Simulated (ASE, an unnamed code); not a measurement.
**What do other settings change for Σ5 (310)[001] symmetric tilt boundary in a ScIr-ScPd solid solution (80 atoms)?**

The cell holds 80 atoms: 40 Sc, 11 Pd and 29 Ir. Its edges and angles: a = 6.456 Å, b = 10.207 Å, c = 22.114 Å, α = 90.0°, β = 90.0°, γ = 90.0°. It derives from ScIr and ScPd. CsCl-type ScIr lattice (a = 3.2278 Å, the value set for the mixture); two grains mirrored in (310), tilt axis [001], misorientation 36.87 deg; 2 x 1 boundary periods, 1 lattice periods a grain, two boundaries a cell, upper grain shifted by [0.25, 0.5] of the boundary cell and opened by 0.85 Å, no atom removed; 11 of 40 Ir sites given to Pd at random (lattice constant by Vegard's rule between ScIr and ScPd); not relaxed, displaced by a Gaussian of 0.02 Å. Regions: lower grain, 40 atoms (20 Sc, 7 Pd and 13 Ir); upper grain, 40 atoms (20 Sc, 16 Ir and 4 Pd).

Geometry: as in the input.

Reference run: Kohn-Sham DFT, PBE, PAW (set soft_2), plane waves (unnamed code), cutoff 420 eV, Γ point, fermi-dirac smearing of 0.1 eV.

| Item | Value |
| --- | --- |
| r.m.s. force component | 0.3529 eV/Å |
| SCF cycles | 11 |
| time | 16 s on 16 threads of Arm Neoverse V1, shared host |

Q: Estimate how much each variant changes the results, and its time and memory.
- band solver Davidson
- double precision throughout
- exchange-correlation on the plain grid
- looser SCF threshold
- tighter SCF threshold
- more empty bands
- Anderson mixing
- direct minimisation
- support functions low
- support functions medium
- support functions high
- support functions, mixed precision
- support functions, no search for missed states
- memory capped at 2.3 GiB

Each row is set against the plane-wave reference (Kohn-Sham DFT, PBE, PAW (set soft_2), plane waves; r.m.s. force component 0.353 eV/Å). Energies are set beside the reference only for runs with its functional, potentials and electron count. Times are for 16 threads of Arm Neoverse V1, shared host.

```tsv
run	Δ force, r.m.s. (meV/Å)	share of r.m.s. force (%)	Δ energy (meV/atom)	cycles	time	host memory (GiB)
reference	-	-	-	11	16 s	2.8
band solver Davidson	0.023	0.0064	0	12	31 s	3.5
double precision throughout	0.001	2.0e-4	0	11	23 s	2.4
exchange-correlation on the plain grid	0.06	0.0171	-0.0025	11	16 s	2.8
looser SCF threshold	0.42	0.119	3.0e-4	8	14 s	2.9
tighter SCF threshold	0.014	0.0039	0	15	18 s	2.8
more empty bands	0.005	0.0015	0	11	17 s	3.4
Anderson mixing	0.018	0.0052	0	17	19 s	2.8
direct minimisation	0.02	0.0057	0	11	3 min	4.3
support functions low	0.397	0.112	-1.99	19	91 s	4.5
support functions medium	0.345	0.0978	-1.99	21	96 s	4.5
support functions high	0.19	0.0538	-2.01	23	7.3 min	11
support functions, mixed precision	0.345	0.0978	-1.99	21	98 s	4.1
support functions, no search for missed states	0.345	0.0978	-1.99	21	96 s	4.5
memory capped at 2.3 GiB	0.017	0.0049	0	22	47 s	1.5
```

Double precision throughout had no effect here: forces stay within 0.002 meV/Å and the energy within 0.002 meV/atom. Among numerical settings that move the forces the force difference runs from 0.005 meV/Å (more empty bands) to 0.42 meV/Å (looser SCF threshold). At 80 atoms the fastest of the runs at a preset level, support functions low, takes 5.5 times the time of plane waves, in 19 SCF cycles against 11. Differences between support functions and plane waves include what basis error the plane-wave run still has. The electron count is odd and the run has no spin polarisation.

[Logs are printed without paths, hosts, clocks, repeated set-up lines and the standing remarks that a program may print on its own settings, such as how far it seeks lower states.]

[Hosts, paths, dates, database ids (printed as entryN), source tags and the programs' standing remarks are cut or masked in the printed files.]
